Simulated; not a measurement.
# What KCaF3 (model cell, started as cubic perovskite with Ca in the octahedra) distorts into, part 3 of 3

Aim: this structure of KCaF3 (model cell, started as cubic perovskite with Ca in the octahedra) is to be tested for unstable modes, and one is followed downhill.

DFT LDA, scalar-relativistic, plane waves, PAW.

So far. Step 5 (Energy along the mode, all amplitudes (two of the runs …): The lowest of the steps tried is the last one, at 0.6 Å, 23.5 meV/atom below the parent; the bottom of the well need not coincide with a step. Step 7 (The new phase in its own primitive cell): The largest force component left is 0.050 meV/Å and the pressure is -0.003 GPa, within the tolerances set. The cell now holds 15.45 Å³/atom. The relaxed cell has a = 5.946, c = 4.370 Å (conventional setting).

The structure was built from a prototype and need not be the compound's stable phase.

## (8) Modes of the new phase, k-mesh 4×4×4

A relaxed structure may still be a saddle point, so its zone-centre modes are computed. The response to a homogeneous field gives the Born charges and the dielectric tensor.

Input file input.yaml:

```yaml
crystal:
  lattice:
    - [5.9455755579, 0.0, 0.0]
    - [0.0, 5.9455755579, 0.0]
    - [0.0, 0.0, 4.370494832]
  atoms:
    - { symbol: K, position: [0.0, 0.5, 0.0] }
    - { symbol: K, position: [0.5, 0.0, 0.0] }
    - { symbol: Ca, position: [0.0, 0.0, 0.5] }
    - { symbol: Ca, position: [0.5, 0.5, 0.5] }
    - { symbol: F, position: [0.8219938292, 0.3219938292, 0.5] }
    - { symbol: F, position: [0.1780061708, 0.6780061708, 0.5] }
    - { symbol: F, position: [0.6780061708, 0.8219938292, 0.5] }
    - { symbol: F, position: [0.3219938292, 0.1780061708, 0.5] }
    - { symbol: F, position: [0.0, 0.0, 0.0] }
    - { symbol: F, position: [0.5, 0.5, 0.0] }
kpoints:
  mp_grid: { grid: [4, 4, 4] }
hamiltonian:
  xc: lda
scf:
  occupations: { method: fixed }
output:
  eigenvalues: true
phonons:
  method: dfpt
  dielectric: true
  rigid_motions: translations
```

Command:

```console
dft run input.yaml --threads 4 --pin off --max-ram 14336MiB --backend cpu --events-out ev --progress --plain --runs-dir out
```

Numbers of over 12 decimals in the logs are rounded to 6 here.

The log of the run:

```text
[...]
Crystal: 10 atoms, lattice volume = 154.496 Å³
Basis set: ecut = 420 eV, 3031 PW (Γ), exchange–correlation on 80×80×60 points (8 copies of the dense FFT grid, shifted against one another)
Bands: 50, of which v1, the nominal top of the filled ones, is band 40 counted from 1 (39 counted from 0)
Symmetry: 16 space group operations
k-points: 36 of 64 (irreducible under 1 space group operation, time reversal used)
[...]
SCF iter   1: F=—  HF=-11318.683539 eV  |F-HF|=—  |Δ(HF+E_count)|=         —  Δρ=1.81e-2  dr2=3.67e-1  ethr=1.77e-3  ⟨swp⟩=5.7  Hψ=6826  notcnv=0  defer=236
[...]
SCF iter   9: F=-11318.578578 eV  HF=-11318.578578 eV  |F-HF|=1.46e-11  |Δ(HF+E_count)|=  1.84e-10  Δρ=1.93e-7  dr2=5.04e-11  ethr=1.00e-12  ⟨swp⟩=14.3  Hψ=13136  notcnv=0
SCF 1 converged in 9 iterations: F = -11318.578578 eV  dr2 = 5.04e-11
[...]
DFPT response loops at Γ: preconditioner auto → none (the input reference at scf.mixing.eps_inf says where Resta's filter doesn't serve); β = 0.50; Broyden in place of MSR1
── the response to a field inside a basis, on 4×4×4 k-points: an SCF that follows is theirs, and a resumed run solves both again ──
Bands: 41, of which v1, the nominal top of the filled ones, is band 40 counted from 1 (39 counted from 0)
k-points: 6 of 64
[...]
Eigensolver: Dense (6 Hₖ)
SCF iter   1: F=—  HF=-11318.321350 eV  |F-HF|=—  |Δ(HF+E_count)|=         —  Δρ=7.29e-4  dr2=2.30e-4  ethr=1.00e-1
[...]
SCF iter   5: F=-11318.321317 eV  HF=-11318.321317 eV  |F-HF|=4.57e-9  |Δ(HF+E_count)|=   8.42e-8  Δρ=3.89e-6  dr2=1.83e-8  ethr=1.72e-10
SCF 1 converged in 5 iterations: F = -11318.321317 eV  dr2 = 1.83e-8
[...]
SCF converged after 9 iterations
Free energy (F): -11318.578578 eV
[...]
Internal energy: -11318.578578 eV  (E = F + TS)
E sigma→0 (E₀):  -11318.578578 eV
Fermi energy:    1.842513 eV
[...]
--- Band table (eV; the first three rows and the last of 36) ---
  k-point 0: bands = [... 36 lower, 1.4886, 1.6744, 1.8425, 1.8425, 8.4796, 10.5788, 10.5788, 10.8221, ... 6 higher]
  k-point 1: bands = [... 36 lower, 1.5520, 1.5520, 1.8196, 1.8196, 9.2145, 10.9921, 10.9921, 11.0597, ... 6 higher]
  k-point 2: bands = [... 36 lower, 1.7889, 1.7889, 1.7971, 1.7971, 10.2690, 11.4723, 11.5222, 11.6108, ... 6 higher]
  k-point 35: bands = [... 36 lower, 1.4977, 1.4977, 1.6925, 1.6925, 11.1271, 11.1271, 11.1635, 11.1635, ... 6 higher]
--- Phonons (Γ-DFPT): 8 representative perturbations + reference, on 36 of 64 k-points (Σ response iterations 28) ---
  k mesh reduced under 1 symmetry operation, with k and −k counted as one. Each operation leaves every solved perturbation unchanged. A smaller set is not considered because the run solves the response to a homogeneous field
  ASR residual: 1.113e-4 → 0.000e0 eV/Å²; symmetrization residual: 9.975e-6 eV/Å²
  ASR residual per site (eV/Å²): 8.24e-5 8.24e-5 1.11e-4 1.11e-4 1.08e-4 1.08e-4 1.08e-4 1.08e-4 5.09e-5 5.09e-5
  Γ frequencies (cm⁻¹): -27.38 -27.38 0.00 0.00 0.00 58.78 58.78 68.17 83.87 83.87 133.86 154.28 154.28 154.56 154.56 156.79 170.22 181.04 192.34 202.32 202.32 259.77 324.96 324.96 376.36 416.80 416.80 435.99 436.72 452.90
  ε∞ (high-frequency dielectric tensor):
        2.166380     0.000000     0.000000
        0.000000     2.166380     0.000000
        0.000000     0.000000     2.195754
  softest optical mode at Γ: -27.38 cm⁻¹; the repairs (sum rule, projections) moved no ω² at Γ by more than (2.44 cm⁻¹)²
  Born effective charges Z* (e; rows j = field, columns β = displacement):
    site 0:
         1.13012    0.06022    0.00000
         0.06022    1.13012    0.00000
         0.00000    0.00000    1.28128
    site 1:
         1.13012   -0.06022    0.00000
        -0.06022    1.13012    0.00000
         0.00000    0.00000    1.28128
    site 2:
         2.35129   -0.05481    0.00000
         0.05481    2.35129    0.00000
         0.00000    0.00000    2.33590
    site 3:
         2.35129    0.05481    0.00000
        -0.05481    2.35129    0.00000
         0.00000    0.00000    2.33590
    site 4:
        -1.27897    0.32467    0.00000
         0.32467   -1.27897    0.00000
         0.00000    0.00000   -0.97220
    site 5:
        -1.27897    0.32467    0.00000
         0.32467   -1.27897    0.00000
         0.00000    0.00000   -0.97220
    site 6:
        -1.27897   -0.32467    0.00000
        -0.32467   -1.27897    0.00000
         0.00000    0.00000   -0.97220
    site 7:
        -1.27897   -0.32467    0.00000
        -0.32467   -1.27897    0.00000
         0.00000    0.00000   -0.97220
    site 8:
        -0.92347    0.00561    0.00000
        -0.00561   -0.92347    0.00000
         0.00000    0.00000   -1.67278
    site 9:
        -0.92347   -0.00561    0.00000
         0.00561   -0.92347    0.00000
         0.00000    0.00000   -1.67278
  Z* charge neutrality: 1.010e-2 e pre-enforcement
  solved inside a basis spanned on kpoints, on 4×4×4 k-points, its susceptibility summed on 6×6×8: ε∞ is read to err by 5.6e-3, Z* by 1.2e-2 e (field_mesh: kpoints solves on kpoints); Z* is corrected for what the basis lacks
  optical modes at Γ without the LO–TO term, one row a degenerate level:
      ω (cm⁻¹)  modes    IR ((D/Å)²/amu)
        -27.38      2             1.9775
         58.78      2             4.1099
         68.17      1             0.0000
         83.87      2             1.8958
        133.86      1             0.0000
        154.28      2             0.0040
        154.56      2             0.0000
[...]
optical modes at Γ + LO–TO along q̂ = [1.0000, 0.0000, 0.0000]:
      ω (cm⁻¹)  modes    IR ((D/Å)²/amu)
[...]
optical modes at Γ + LO–TO along q̂ = [0.0000, 1.0000, 0.0000]:
      ω (cm⁻¹)  modes    IR ((D/Å)²/amu)
[...]
optical modes at Γ + LO–TO along q̂ = [0.0000, 0.0000, 1.0000]:
      ω (cm⁻¹)  modes    IR ((D/Å)²/amu)
[...]
170.22      1             0.0000
        172.02      1             0.1073
        181.04      1             0.0000
        202.32      2             6.0464
        254.51      1             2.9374
        259.77      1             0.0000
        324.96      2             1.2859
        376.36      1             0.0000
        416.80      2            21.4982
        435.99      1             0.0000
        452.90      1             0.0000
        530.29      1            16.5618
```

Wall time 1.7 min (4 threads of Arm Neoverse V1, shared host); peak memory 1.4 GiB; 6.6 min of CPU time.

Numbers from this step:

| Property | Result |
| --- | --- |
| sum-rule residual before enforcement | 1.11e-4 eV/Å² |
| miss of the charge sum rule | 0.01010 e |
| estimated error of the dielectric tensor | 0.005552 |
| estimated error of the Born charges | 0.01231 e |
| point group | 4/mmm |
| highest optical mode at the zone centre (no LO-TO term) | 452.9 cm⁻¹ |
| lowest optical zone-centre mode | -27.38 cm⁻¹ |
| mean high-frequency dielectric constant | 2.176 |
| largest Born charge (third of the trace) | 2.346 e |
| top of the zone-centre spectrum with the field | 530.3 cm⁻¹ |

Without the LO-TO term. Patterns of degenerate modes are one choice out of their space. The modes at Γ (shares of kinetic energy by element, %) (negative means imaginary):

| mode | frequency (cm⁻¹) | symmetry | K % | Ca % | F % |
| --- | --- | --- | --- | --- | --- |
| 1 | -27.4 | Eu | 74 | 2 | 24 |
| 2 | -27.4 | Eu | 74 | 2 | 24 |
| 3 | 0.0 | acoustic | 29 | 29 | 42 |
| 4 | 0.0 | acoustic | 29 | 29 | 42 |
| 5 | 0.0 | acoustic | 29 | 29 | 42 |
| 6 | 58.8 | Eu | 32 | 2 | 66 |
| 7 | 58.8 | Eu | 32 | 2 | 66 |
| 8 | 68.2 | B1u | 50 | 0 | 50 |
| 9 | 83.9 | Eu | 9 | 6 | 85 |
| 10 | 83.9 | Eu | 9 | 6 | 85 |
| 11 | 133.9 | A1u | 0 | 72 | 28 |
| 12 | 154.3 | Eu | 36 | 23 | 41 |
| 13 | 154.3 | Eu | 36 | 23 | 41 |
| 14 | 154.6 | Eg | 0 | 0 | 100 |
| 15 | 154.6 | Eg | 0 | 0 | 100 |
| 16 | 156.8 | A2u | 70 | 6 | 24 |
| 17 | 170.2 | B1u | 50 | 0 | 50 |
| 18 | 181.0 | A1g | 0 | 0 | 100 |
| 19 | 192.3 | A2u | 2 | 37 | 62 |
| 20 | 202.3 | Eu | 16 | 20 | 64 |
| 21 | 202.3 | Eu | 16 | 20 | 64 |
| 22 | 259.8 | B2g | 0 | 0 | 100 |
| 23 | 325.0 | Eu | 4 | 89 | 7 |
| 24 | 325.0 | Eu | 4 | 89 | 7 |
| 25 | 376.4 | B1g | 0 | 0 | 100 |
| 26 | 416.8 | Eu | 0 | 29 | 71 |
| 27 | 416.8 | Eu | 0 | 29 | 71 |
| 28 | 436.0 | A1u | 0 | 28 | 72 |
| 29 | 436.7 | A2u | 0 | 28 | 72 |
| 30 | 452.9 | A2g | 0 | 0 | 100 |

Displacements in mode 2 (-27.4 cm⁻¹), the largest set to 1:
```
K1   1.00 -0.65  0.00
K2  -0.78 -0.18  0.00
Ca3 -0.16  0.02  0.00
Ca4  0.13  0.09  0.00
F5   0.12  0.20  0.00
F6   0.12  0.20  0.00
F7  -0.25  0.30  0.00
F8  -0.25  0.30  0.00
F9   0.56  0.41  0.00
F10 -0.69  0.08  0.00
```

Displacements in mode 30 (452.9 cm⁻¹), the largest set to 1:
```
K1   0.00  0.00  0.00
K2   0.00  0.00  0.00
Ca3  0.00  0.00  0.00
Ca4  0.00  0.00  0.00
F5  -1.00  1.00  0.00
F6   1.00 -1.00  0.00
F7  -1.00 -1.00  0.00
F8   1.00  1.00  0.00
F9   0.00  0.00  0.00
F10  0.00  0.00  0.00
```

Optical modes at the zone centre, without and with the macroscopic field of the longitudinal modes; each column is sorted by frequency, so a row need not hold one and the same mode. Modes with and without the field, by row:

| rank among optical modes | no field (cm⁻¹) | q along (1, 0, 0) (cm⁻¹) | q along (0, 0, 1) (cm⁻¹) |
| --- | --- | --- | --- |
| 1 | -27.4 | -27.4 | -27.4 |
| 2 | -27.4 | 13.4 | -27.4 |
| 3 | 58.8 | 58.8 | 58.8 |
| 4 | 58.8 | 68.2 | 58.8 |
| 5 | 68.2 | 75.8 | 68.2 |
| 6 | 83.9 | 83.9 | 83.9 |
| 7 | 83.9 | 123.7 | 83.9 |
| 8 | 133.9 | 133.9 | 133.9 |
| 9 | 154.3 | 154.3 | 154.3 |
| 10 | 154.3 | 154.3 | 154.3 |
| 11 | 154.6 | 154.6 | 154.6 |
| 12 | 154.6 | 154.6 | 154.6 |
| 13 | 156.8 | 156.8 | 170.2 |
| 14 | 170.2 | 170.2 | 172 |
| 15 | 181 | 181 | 181 |
| 16 | 192.3 | 192.3 | 202.3 |
| 17 | 202.3 | 202.3 | 202.3 |
| 18 | 202.3 | 238.8 | 254.5 |
| 19 | 259.8 | 259.8 | 259.8 |
| 20 | 325 | 325 | 325 |
| 21 | 325 | 329.1 | 325 |
| 22 | 376.4 | 376.4 | 376.4 |
| 23 | 416.8 | 416.8 | 416.8 |
| 24 | 416.8 | 436 | 416.8 |
| 25 | 436 | 436.7 | 436 |
| 26 | 436.7 | 452.9 | 452.9 |
| 27 | 452.9 | 510.6 | 530.3 |

Born charge (rows field, columns displacement) (e), principal values of the symmetric part by kind of site:

| atom | atoms with these values | low | middle | high | mean |
| --- | --- | --- | --- | --- | --- |
| K1 | 2 | 1.07 | 1.19 | 1.28 | 1.18 |
| Ca3 | 2 | 2.34 | 2.35 | 2.35 | 2.35 |
| F5 | 4 | -1.60 | -0.97 | -0.95 | -1.18 |
| F9 | 2 | -1.67 | -0.92 | -0.92 | -1.17 |

In full for F9:

```
-0.92  0.01  0.00
-0.01 -0.92  0.00
 0.00  0.00 -1.67
```

High-frequency dielectric tensor:

```
2.17 0.00 0.00
0.00 2.17 0.00
0.00 0.00 2.20
```

Transverse modes; imaginary modes are left out. Lines of the infrared spectrum (strongest = 100):

| position (cm⁻¹) | relative intensity |
| --- | --- |
| 59 | 19 |
| 68 | 0.0 |
| 84 | 8.8 |
| 134 | 0.0 |
| 154 | 0.0 |
| 155 | 0.0 |
| 157 | 19 |
| 170 | 0.0 |
| 181 | 0.0 |
| 192 | 19 |
| 202 | 28 |
| 260 | 0.0 |
| 325 | 6.0 |
| 376 | 0.0 |
| 417 | 100 |
| 436 | 0.0 |
| 437 | 53 |
| 453 | 0.0 |

Before it was imposed, the acoustic sum rule was missed by 1.1e-4 eV/Å² and the charge sum rule by 0.010 e. Small misses are needed for a sound result but don't prove that mesh and cutoff are converged. The lowest optical mode is imaginary, 27.4i cm⁻¹, so the energy falls along it.

## (9) The phases reached

The phases reached along the modes that were followed are set side by side.

Energies are those of the first relaxation, on the mesh of the frozen mode; space group, volume and gap are those of the last relaxation. Phases, by row:

| mode frozen in | space group | energy from parent (meV/atom) | volume (Å³/atom) | gap on mesh (eV) | lowest zone-centre optical mode (cm⁻¹) | largest shift (Å) |
| --- | --- | --- | --- | --- | --- | --- |
| parent | Pm-3m | 0 | 16.13 | 6.311 | – | – |
| q = (-0.5, -0.5, -0.5), 113i cm⁻¹ | I4/mcm | -33.46 | 15.44 | 6.67 | -64.6 | 0.608 |
| q = (-0.5, -0.5, -0.5), 113i cm⁻¹ | R-3c | -32.98 | 15.54 | 6.752 | -54.9 | 0.491 |
| q = (-0.5, -0.5, -0.5), 113i cm⁻¹ | Imma | -37.01 | 15.5 | 6.782 | -28.2 | 0.599 |
| q = (0.25, -0.5, -0.5), 112i cm⁻¹ | I4/mcm | -32.91 | 15.44 | 6.654 | – | 0.607 |
| q = (0, -0.5, -0.5), 111i cm⁻¹ | P4/mbm | -32.39 | 15.45 | 6.637 | -27.4 | 0.605 |

## (10) Results

| Quantity | Value |
| --- | --- |
| unstable mode of the parent | q = (0, -0.5, -0.5), 111i cm⁻¹ |
| depth at the lowest point sampled | 23.5 meV/atom |
| largest atomic shift at that point | 0.6 Å |
| space group reached (within 0.01 Å) | P4/mbm |
| energy gained over the parent (first relaxation, on the mesh of the frozen mode) | 32.4 meV/atom |
| volume per atom, phase reached | 15.4 Å³ |
| gap on the k-mesh, phase reached | 6.64 eV |
| lowest optical zone-centre mode, phase reached | -27.4 cm⁻¹ |
| highest optical mode at the zone centre (no LO-TO term), phase reached | 453 cm⁻¹ |

Along this mode the structure falls into P4/mbm, 32.4 meV/atom below the parent. At the parent's cell the well is 23.46 meV/atom deep on the steps tried, with its lowest point at a shift of 0.6 Å. That is the last step tried, so the steps alone don't bracket the bottom of the well. Relaxing atoms and cell changes the gain by +8.93 meV/atom against the lowest step (energies at zero smearing). The new phase still has an imaginary mode at the zone centre of its cell, so it is a saddle point on the way to a lower structure. Of the 5 patterns followed to their end from this parent, this one ends 4.61 meV/atom above the lowest, Imma. Another end point lies within 1 meV/atom; how such a difference moves with mesh and cutoff was not tested. Each path keeps the symmetry of its pattern, so a lower phase may lie along a pattern not tried. The starting cell was built on a prototype and not taken from a measurement, so the phase need not exist.

[Logs are printed without paths, hosts, clocks, repeated set-up lines and the standing remarks that a program may print on its own settings, such as how far it seeks lower states.]

[Hosts, paths, dates, database ids (printed as entryN), source tags and the programs' standing remarks are cut or masked in the printed files.]
